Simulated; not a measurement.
# Quasiparticle gap of SnS (puckered monolayer (GeS type)), part 2 of 2

How far does one-shot GW move the PBE gap of SnS (puckered monolayer (GeS type))?

PBE, then G0W0 on it, plane waves, PAW. Known limits of the many-body steps: not at the basis limit; coarse mesh for a sheet; no spin-orbit coupling.

So far. Step 3 (The PBE band structure): The gap is indirect, with the least direct gap 0.13 eV higher.

**4. The quasiparticle correction**

Now the one-shot GW correction: screening in the RPA, then the self-energy of the levels asked for. This step takes PAW set soft_1 files.

This step: G0W0 on PBE, plane waves, PAW; PAW set soft_1.

The input, input.yaml:

```yaml
crystal:
  lattice:
    - [4.3204508104, 0.0, 0.0]
    - [0.0, 4.0691825587, 0.0]
    - [0.0, 0.0, 28.9]
  atoms:
    - { symbol: Sn, position: [0.0908277347, 0.0, 0.5493974955] }
    - { symbol: S, position: [0.5091722653, 0.5, 0.5394904104] }
    - { symbol: Sn, position: [0.5908277347, 0.5, 0.4506025045] }
    - { symbol: S, position: [0.0091722653, 0.0, 0.4605095896] }
  periodic: [true, true, false]
kpoints:
  mp_grid: { grid: [6, 6, 1] }
hamiltonian:
  xc: pbe
  pseudopotentials: { kind: paw, paw: { folder: soft_1 } }
scf:
  occupations: { method: fixed }
  convergence: { dr2_threshold: 1.0e-10 }
gw:
  n_empty_bands: 1331
  ecut_chi: 110.0
  qp_bands: [v2, c2]
  qp_kpoints: band_edges
  screening: { model: contour_deformation }
```

Run with:

```bash
$ dft run input.yaml --threads 3 --pin off --max-ram 92160MiB --backend cuda --events-out ev --progress --plain --runs-dir out --devices 1 --max-vram 13GiB
```

Numbers of over 12 decimals in the logs are rounded to 6 here.

Log:

```text
GPUs: using 1 of 1 available (devices: 1).
[...]
GPU FFT provider: cuFFT
GPU libraries: cuBLAS 13.8.2, cuFFT 12.4.0, cuSOLVER 12.3.4
Crystal: 4 atoms, lattice volume = 508.082 Å³
Basis set: ecut = 420 eV, 9895 PW (Γ)
Bands: 24, of which v1, the nominal top of the filled ones, is band 20 counted from 1 (19 counted from 0)
Symmetry: 4 space group operations
[...]
k-points: 16 of 36 (time reversal used)
[...]
GPU buffer pool allocated for 180000 grid points (all kernels)
[...]
SCF iter   1: F=—  HF=-13855.232030 eV  |F-HF|=—  |Δ(HF+E_count)|=         —  Δρ=1.66e-2  dr2=3.21e0  ethr=3.10e-3  ⟨swp⟩=8.0  Hψ=2518  notcnv=0  defer=27
[...]
SCF iter  11: F=-13854.356238 eV  HF=-13854.356238 eV  |F-HF|=4.18e-11  |Δ(HF+E_count)|=  9.09e-12  Δρ=4.99e-8  dr2=1.21e-11  ethr=1.00e-12  ⟨swp⟩=12.8  Hψ=2014  notcnv=0
SCF 1 converged in 11 iterations: F = -13854.356238 eV  dr2 = 1.21e-11
[...]
NSCF: frozen V_eff on 16 k-points, pencils in batches of 32, up to order 96
the band table was solved once the SCF had ended and its energy, with any forces and stress, was formed, with the checks that follow a solve (2597 applications of the Hamiltonian). They found nothing against the state; the energy, forces and stress were not computed again (output.eigenvalues in the input reference)
[...]
G₀W₀ screening: q 1/16
[... further progress lines ...]
SCF converged after 11 iterations
Free energy (F): -13854.356238 eV
[...]
Internal energy: -13854.356238 eV  (E = F + TS)
E sigma→0 (E₀):  -13854.356238 eV
Fermi energy:    -4.764538 eV
[...]
--- Band table (eV; the first three rows and the last of 16) ---
  k-point 0: bands = [... 16 lower, -7.5984, -6.3413, -6.3228, -4.8022, -2.9242, -1.2383 (-1.2382°), -0.8406, -0.5452]
  k-point 1: bands = [... 16 lower, -7.3658, -6.3222, -5.8135, -4.9501, -2.7042, -1.5022 (-1.5022°), -0.9233, -0.8580]
  k-point 2: bands = [... 16 lower, -6.8549, -6.2533, -5.3144, -5.0770, -2.9157, -2.0620, -1.7566, -1.5889]
  k-point 15: bands = [... 16 lower, -7.8351, -7.8351, -6.0971, -6.0971, -1.0132, -1.0132, -0.1392, -0.1392]
  ° read free of the cell's end (the report's vacuum.weakly_bound_levels)
--- G₀W₀: contour deformation, 6 samples at zero and on the imaginary axis and 1 off it, 36 q-points, 1331 empty bands' worth ---
  eigenvalues of the whole cell's RPA ε∞ on this k-mesh (on a slab, of 1 + 4πα/V) = 1.1758, 3.1207, 3.1481; static W/v taken at q = 0 is 0.530137
  bands read: the sum over 1351 bands ends inside a degenerate multiplet in 7 slots, whose members it reads at an even weight; the widest, k=3: bands 1351 to 1352 (counted from 1) at 1/2 each
  gw.qp_kpoints: band_edges: 12 of 16 stored k-points solved, in 1 pass; an edge of the gap read off the rows below is read off those points alone
    valence top: of the k-points left out ik 10 came nearest to being solved in a further pass, in band 20 (counted from 1, as in the quasiparticle table): it holds the edge there only if its correction is more favourable than any solved in that band by at least 0.676 eV; those differ by 0.110 eV
    conduction bottom: of the k-points left out ik 10 came nearest to being solved in a further pass, in band 21 (counted from 1, as in the quasiparticle table): it holds the edge there only if its correction is more favourable than any solved in that band by at least 0.619 eV; those differ by 0.064 eV
    ik  band        ε_KS         Σx   Σc(E_QP)       V_xc       Z   E_QP_lin       E_QP  E_QP is
     0    19     -6.3228   -16.7337     2.1721   -13.8715  0.6909    -7.0346    -7.0128  root
     0    20     -4.8022   -17.1561     1.3489   -15.1090  0.7176    -5.5161    -5.5004  root
     0    21     -2.9242    -5.3916    -3.0327    -8.7079  0.7683    -2.6383    -2.6405  root
     0    22     -1.2383    -6.1986    -3.8514   -10.3498  0.7466    -0.9361    -0.9385  root
     1    19     -5.8135   -16.5174     1.5294   -14.3081  0.7105    -6.5111    -6.4935  root
     1    20     -4.9501   -16.7882     1.3361   -14.7345  0.7180    -5.6849    -5.6678  root
     1    21     -2.7042    -5.5363    -3.1151    -8.9557  0.7653    -2.3972    -2.3998  root
     1    22     -1.5022    -7.8500    -3.7529   -11.9870  0.7328    -1.1113    -1.1181  root
     2    19     -5.3144   -15.5720     1.1559   -13.6704  0.7201    -6.0799    -6.0601  root
     2    20     -5.0770   -16.2088     0.9693   -14.5606  0.7267    -5.7697    -5.7560  root
     2    21     -2.9157    -7.6436    -3.2820   -11.2381  0.7560    -2.6008    -2.6032  root
     2    22     -2.0620    -5.9714    -3.3234    -9.6429  0.7552    -1.7101    -1.7140  root
     3    19     -5.1688   -14.9550     0.7267   -13.5194  0.7308    -5.8930    -5.8778  root
     3    20     -5.1688   -14.9550     0.7267   -13.5194  0.7308    -5.8930    -5.8778  root
     3    21     -2.8586    -8.5238    -3.1226   -11.9484  0.7513    -2.5545    -2.5567  root
     3    22     -2.8586    -8.5238    -3.1226   -11.9484  0.7513    -2.5545    -2.5567  root
     4    19     -5.7046   -16.7041     1.5620   -14.4843  0.7079    -6.3798    -6.3623  root
     4    20     -5.0103   -16.6682     1.3311   -14.6184  0.7178    -5.7465    -5.7290  root
     4    21     -2.6865    -5.6374    -3.0964    -9.0390  0.7648    -2.3787    -2.3814  root
     4    22     -1.5862    -7.8005    -3.6761   -11.8346  0.7365    -1.2227    -1.2283  root
     5    19     -5.3307   -16.9428     1.3694   -14.9060  0.7172    -6.0123    -5.9982  root
     5    20     -5.0209   -16.3395     1.2216   -14.3939  0.7201    -5.7624    -5.7448  root
     5    21     -2.4713    -5.8223    -3.1812    -9.3264  0.7615    -2.1454    -2.1485  root
     5    22     -2.0757    -7.9464    -3.5895   -11.9206  0.7476    -1.6867    -1.6910  root
     6    19     -5.6973   -15.5956     1.1900   -13.6879  0.7184    -6.4344    -6.4149  root
     6    20     -5.0704   -15.9552     1.0703   -14.1648  0.7238    -5.8071    -5.7905  root
     6    21     -2.5769    -7.4890    -3.3444   -11.1779  0.7548    -2.2293    -2.2325  root
     6    22     -2.1267    -8.4397    -3.4364   -12.2382  0.7416    -1.7607    -1.7647  root
     7    19     -5.4983   -15.6476     1.1614   -13.7599  0.7204    -6.2431    -6.2246  root
     7    20     -5.4983   -15.6476     1.1614   -13.7599  0.7204    -6.2431    -6.2246  root
     7    21     -2.5537    -7.7745    -3.3245   -11.4329  0.7509    -2.2169    -2.2199  root
     7    22     -2.5537    -7.7745    -3.3245   -11.4329  0.7509    -2.2169    -2.2199  root
     8    19     -5.3692   -15.3722     1.0725   -13.5694  0.7205    -6.1191    -6.0995  root
     8    20     -4.7645   -16.6535     0.9055   -15.1310  0.7258    -5.3919    -5.3814  root
     8    21     -2.8381    -7.7743    -3.2691   -11.3450  0.7571    -2.5341    -2.5364  root
     8    22     -2.0588    -6.2187    -3.2891    -9.8566  0.7542    -1.7061    -1.7099  root
     9    19     -5.4125   -15.8785     1.1483   -14.0456  0.7198    -6.1131    -6.0972  root
     9    20     -5.0141   -15.9969     1.0197   -14.2783  0.7247    -5.7282    -5.7129  root
     9    21     -2.4482    -7.4738    -3.3599   -11.1791  0.7544    -2.0995    -2.1028  root
     9    22     -1.9337    -8.6768    -3.5125   -12.5734  0.7408    -1.5450    -1.5496  root
    12    19     -4.9471   -15.0924     0.5965   -13.8509  0.7320    -5.6040    -5.5921  root
    12    20     -4.9471   -15.0924     0.5965   -13.8509  0.7320    -5.6040    -5.5921  root
    12    21     -2.6969    -8.9738    -3.0834   -12.3630  0.7497    -2.3889    -2.3912  root
    12    22     -2.6969    -8.9738    -3.0834   -12.3630  0.7497    -2.3889    -2.3912  root
    13    19     -5.2516   -15.8520     1.0764   -14.0890  0.7222    -5.9535    -5.9383  root
    13    20     -5.2516   -15.8520     1.0764   -14.0890  0.7222    -5.9535    -5.9383  root
    13    21     -2.3354    -7.8033    -3.3792   -11.5301  0.7507    -1.9845    -1.9879  root
    13    22     -2.3354    -7.8033    -3.3792   -11.5301  0.7507    -1.9845    -1.9879  root
```

It took 2.6 min on 1 × NVIDIA H100 80GB HBM3 (shared by 6 runs) with 3 threads of AMD EPYC 7R13 (Zen 3), shared host; peak memory 8.4 GiB; 4.1 min of CPU time.

This step gave:

```
bands summed                                 : 1351
plane waves in the screening matrix          : 1329
q-points in the mesh                         : 36
G0W0 gap on the mesh                         : 2.741 eV
k of the valence top                         : 0.3333, 0, 0
k of the conduction bottom                   : 0, 0, 0
starting gap on the mesh                     : 1.840 eV
Z at the valence top                         : 0.7258
Z at the conduction bottom                   : 0.7683
least direct G0W0 gap on the computed points : 2.845 eV
```

The gap on the mesh goes from 1.84 eV to 2.74 eV, a correction of +0.90 eV. Between the two edge states, bare exchange in place of the xc potential would open the gap by 4.84 eV, and correlation takes back 3.94 eV. The start differs from the 1.49 eV found before because this mesh misses an edge.

Limits: finite bands, cutoff and mesh; coarse mesh for a sheet; no spin-orbit coupling. v1 is the top filled band, c1 the lowest empty one. Levels before and after the correction, in eV, zero at the valence-band top of each column:

|  | conduction bottom | valence top |
| --- | --- | --- |
| Kohn-Sham | 1.84 | 0.00 |
| G0W0 | 2.74 | 0.00 |

|  | level | occupation | energy (eV) |
| --- | --- | --- | --- |
| Kohn-Sham | Γ v2 | 2 | -1.558 |
| Kohn-Sham | Γ v1 | 2 | -0.038 |
| Kohn-Sham | Γ c1 | 0 | 1.840 |
| Kohn-Sham | Γ c2 | 0 | 3.526 |
| Kohn-Sham | (0.333 0 0) v2 | 2 | -0.605 |
| Kohn-Sham | (0.333 0 0) v1 | 2 | 0.000 |
| Kohn-Sham | (0.333 0 0) c1 | 0 | 1.926 |
| Kohn-Sham | (0.333 0 0) c2 | 0 | 2.706 |
| G0W0 | Γ v2 | 2 | -1.631 |
| G0W0 | Γ v1 | 2 | -0.119 |
| G0W0 | Γ c1 | 0 | 2.741 |
| G0W0 | Γ c2 | 0 | 4.443 |
| G0W0 | (0.333 0 0) v2 | 2 | -0.718 |
| G0W0 | (0.333 0 0) v1 | 2 | 0.000 |
| G0W0 | (0.333 0 0) c1 | 0 | 2.845 |
| G0W0 | (0.333 0 0) c2 | 0 | 3.671 |

How the two edges are built up, in eV (the quasiparticle level is the starting level plus Σx plus Σc less Vxc):

| run | edge | start | Σx | Σc | Vxc | Z | QP |
| --- | --- | --- | --- | --- | --- | --- | --- |
| G0W0 | valence top | -4.76 | -16.65 | 0.91 | -15.13 | 0.73 | -5.38 |
| G0W0 | conduction bottom | -2.92 | -5.39 | -3.03 | -8.71 | 0.77 | -2.64 |

**5. Spin-orbit coupling**

The many-body steps leave out spin-orbit coupling, so its effect is taken from a two-component run, with twice the bands.

This step: DFT, PBE with spin-orbit coupling, plane waves, PAW; PAW set soft_1.

The input, input.yaml:

```yaml
crystal:
  lattice:
    - [4.3204508104, 0.0, 0.0]
    - [0.0, 4.0691825587, 0.0]
    - [0.0, 0.0, 28.9]
  atoms:
    - { symbol: Sn, position: [0.0908277347, 0.0, 0.5493974955] }
    - { symbol: S, position: [0.5091722653, 0.5, 0.5394904104] }
    - { symbol: Sn, position: [0.5908277347, 0.5, 0.4506025045] }
    - { symbol: S, position: [0.0091722653, 0.0, 0.4605095896] }
  periodic: [true, true, false]
kpoints:
  mp_grid: { grid: [6, 6, 1] }
  band_path:
    path: [[0, 0, 0], [0.5, 0, 0], [0.5, 0.5, 0], [0, 0.5, 0], [0, 0, 0]]
    npoints: 10
hamiltonian:
  xc: pbe
  pseudopotentials: { kind: paw_fr, paw: { folder: soft_1 } }
scf:
  occupations: { method: fixed }
  n_extra_bands: 10
magnetization:
  noncollinear: true
  spin_orbit: true
output:
  eigenvalues: true
  forces: true
  stress: true
```

Log:

```text
[...]
GPUs: using 1 of 1 available (devices: 1).
[...]
non-collinear run that drives no moment, with spin-orbit: no starting moment large enough to seed its density (crystal.atoms[].spin), no starting occupations that ask for one, no magnetisation constraint and no magnetic field, so the semilocal B_xc is pinned to zero
[...]
GPU FFT provider: cuFFT
GPU libraries: cuBLAS 13.8.2, cuFFT 12.4.0, cuSOLVER 12.3.4
Crystal: 4 atoms, lattice volume = 508.082 Å³
Basis set: ecut = 420 eV, 9895 PW (Γ), exchange–correlation on 60×60×400 points (8 copies of the dense FFT grid, shifted against one another)
Bands: 50, of which v1, the nominal top of the filled ones, is band 40 counted from 1 (39 counted from 0)
Symmetry: 4 space group operations + 4 with time reversal
[...]
k-points: 16 of 36 (time reversal used)
Projection manifold: j_resolved (fully-relativistic pseudo-atomic orbitals)
[...]
GPU buffer pool allocated for 180000 grid points (all kernels)
[...]
SCF iter   1: F=—  HF=-13859.490478 eV  |F-HF|=—  |Δ(HF+E_count)|=         —  Δρ=1.66e-2  dr2=3.18e0  dr2_m=0.00e0 (ungated)  ethr=3.10e-3  |M|=0.00e0 ∫|m|=0.00e0 μB  |m|>n=0.0e0 m-floor=0.0e0 τ_xc=0.0e0  β_m=0.30  ⟨swp⟩=8.4  Hψ=4049  notcnv=0  defer=88
[...]
spin=Noncollinear: Resta preconditioning applied to the charge; magnetization (m_x, m_y, m_z) channels mix plain (no charge-response kernel on spin).
[...]
SCF converged after 9 iterations
Magnetization: |M| = 0.0000 μB,  M = (+0.0000, +0.0000, +0.0000) μB
Absolute magnetization: 0.0000 μB (∫|m|)
  site 0: m = (+0.0000, +0.0000, +0.0000) μB, |m| = 0.0000 μB  (R = 1.07 Å)
  site 1: m = (+0.0000, +0.0000, +0.0000) μB, |m| = 0.0000 μB  (R = 1.07 Å)
  site 2: m = (+0.0000, +0.0000, +0.0000) μB, |m| = 0.0000 μB  (R = 1.07 Å)
  site 3: m = (+0.0000, +0.0000, +0.0000) μB, |m| = 0.0000 μB  (R = 1.07 Å)
Free energy (F): -13858.628981 eV
[...]
Internal energy: -13858.628981 eV  (E = F + TS)
E sigma→0 (E₀):  -13858.628981 eV
Fermi energy:    -4.768494 eV
[...]
--- Forces (eV/Å), atoms counted from 1 ---
  atom   1  Sn     0.00637448     0.00000000    -0.00874707
  atom   2  S     -0.00637629     0.00000000    -0.00596094
  atom   3  Sn     0.00637448     0.00000000     0.00874707
  atom   4  S     -0.00637629     0.00000000     0.00596094
  max |Σ_I F_I| component: 3.63e-6 eV/Å
--- 2D stress c σ (N/m, compression-positive) ---
       -0.020028      -0.000000       0.000000
       -0.000000       0.013185       0.000000
        0.000000       0.000000       0.000000
  P = ½ c Tr σ = -0.0034 N/m
--- Band table (eV; the first three rows and the last of 16) ---
  k-point 0: bands = [... 36 lower, -6.2910, -6.2910, -4.8088, -4.8088, -2.9470, -2.9470, -1.2538 (-1.2538°), -1.2538 (-1.2538°), ... 6 higher]
  k-point 1: bands = [... 36 lower, -5.8781, -5.7750, -4.9594, -4.9516, -2.7389, -2.7323, -1.6126 (-1.6126°), -1.4417 (-1.4417°), ... 6 higher]
  k-point 2: bands = [... 36 lower, -5.3323, -5.3321, -5.0928, -5.0606, -2.9961, -2.9180, -2.1223, -2.0708, ... 6 higher]
  k-point 15: bands = [... 36 lower, -6.1244, -6.1244, -6.0825, -6.0825, -1.0966, -1.0966, -0.9983, -0.9983, ... 6 higher]
  ° read free of the cell's end (the report's vacuum.weakly_bound_levels)
```

It took 11 s on 1 × NVIDIA H100 80GB HBM3 (shared by 6 runs) with 3 threads; peak memory 1.7 GiB.

This step gave:

```
filled bands                    : 40
gap                             : 1.414 eV
valence top at                  : k = (0.400, 0.000, 0.000)
conduction bottom at            : k = (0.000, 0.400, 0.000)
least direct gap                : 1.582 eV
cell height                     : 28.90 Å
thickness between outer atoms   : 2.855 Å
ionisation potential (top face) : 4.647 eV
electron affinity (top face)    : 3.233 eV
```

The gap stands −0.08 eV against PBE.

With spin-orbit coupling the PBE gap goes from 1.489 eV to 1.414 eV, a change of −0.075 eV, read at the same corners and edge points and on the mesh. Added to the G0W0 gap, 2.741 eV, it gives 2.665 eV.

**6. What came out**

| Item | Value |
| --- | --- |
| PBE gap | 1.49 eV, indirect |
| G0W0 gap on the mesh | 2.74 eV, from k = (0.333, 0.000, 0.000) to k = Γ |
| with the spin-orbit change | 2.67 eV |
| GW settings | 6×6×1 mesh, 1331 empty bands, screening to 110 eV, PAW set soft_1 files |
| known limits | not at the basis limit; coarse mesh for a sheet |

What this shows: The starting gap on the GW mesh lies 0.35 eV above that of the first step, which used other files or more points, so the gap over the zone is lower by roughly that much. The correction moves the gap on the mesh from 1.84 eV to 2.74 eV (+0.90 eV): the valence edge shifts by −0.62 eV and the conduction edge by +0.28 eV on the run's own scale; in a sheet such absolute shifts are far from their band limit. Z is 0.73 and 0.77 at the edges, as usual for well-defined quasiparticles. The GW step took 2.6 min, about 29 times the 5.4 s of the PBE step. The run is at finite bands, cutoff and mesh; with a second rung (638 bands and 66 eV gave 2.61 eV, 1351 bands and 110 eV 2.74 eV), a line in one over the bands estimates the limit at 2.86 eV on this mesh. The mesh in the plane is coarse for a sheet; gap and any exciton binding can still move on denser ones.

[Paths, hosts, dates, memory and timing lines, banners, echoed tables and standing remarks are left out of the program output.]

[Logs are printed without paths, hosts, clocks, repeated set-up lines and the standing remarks that a program may print on its own settings, such as how far it seeks lower states.]

[Runs of the session that timed out or met a known fault of the program may be left out.]

[Cells called generated may have been cut or substituted from an entry of the Crystallography Open Database or the Materials Project.]

[Hosts, paths, dates, database ids (printed as entryN), source tags and the programs' standing remarks are cut or masked in the printed files.]
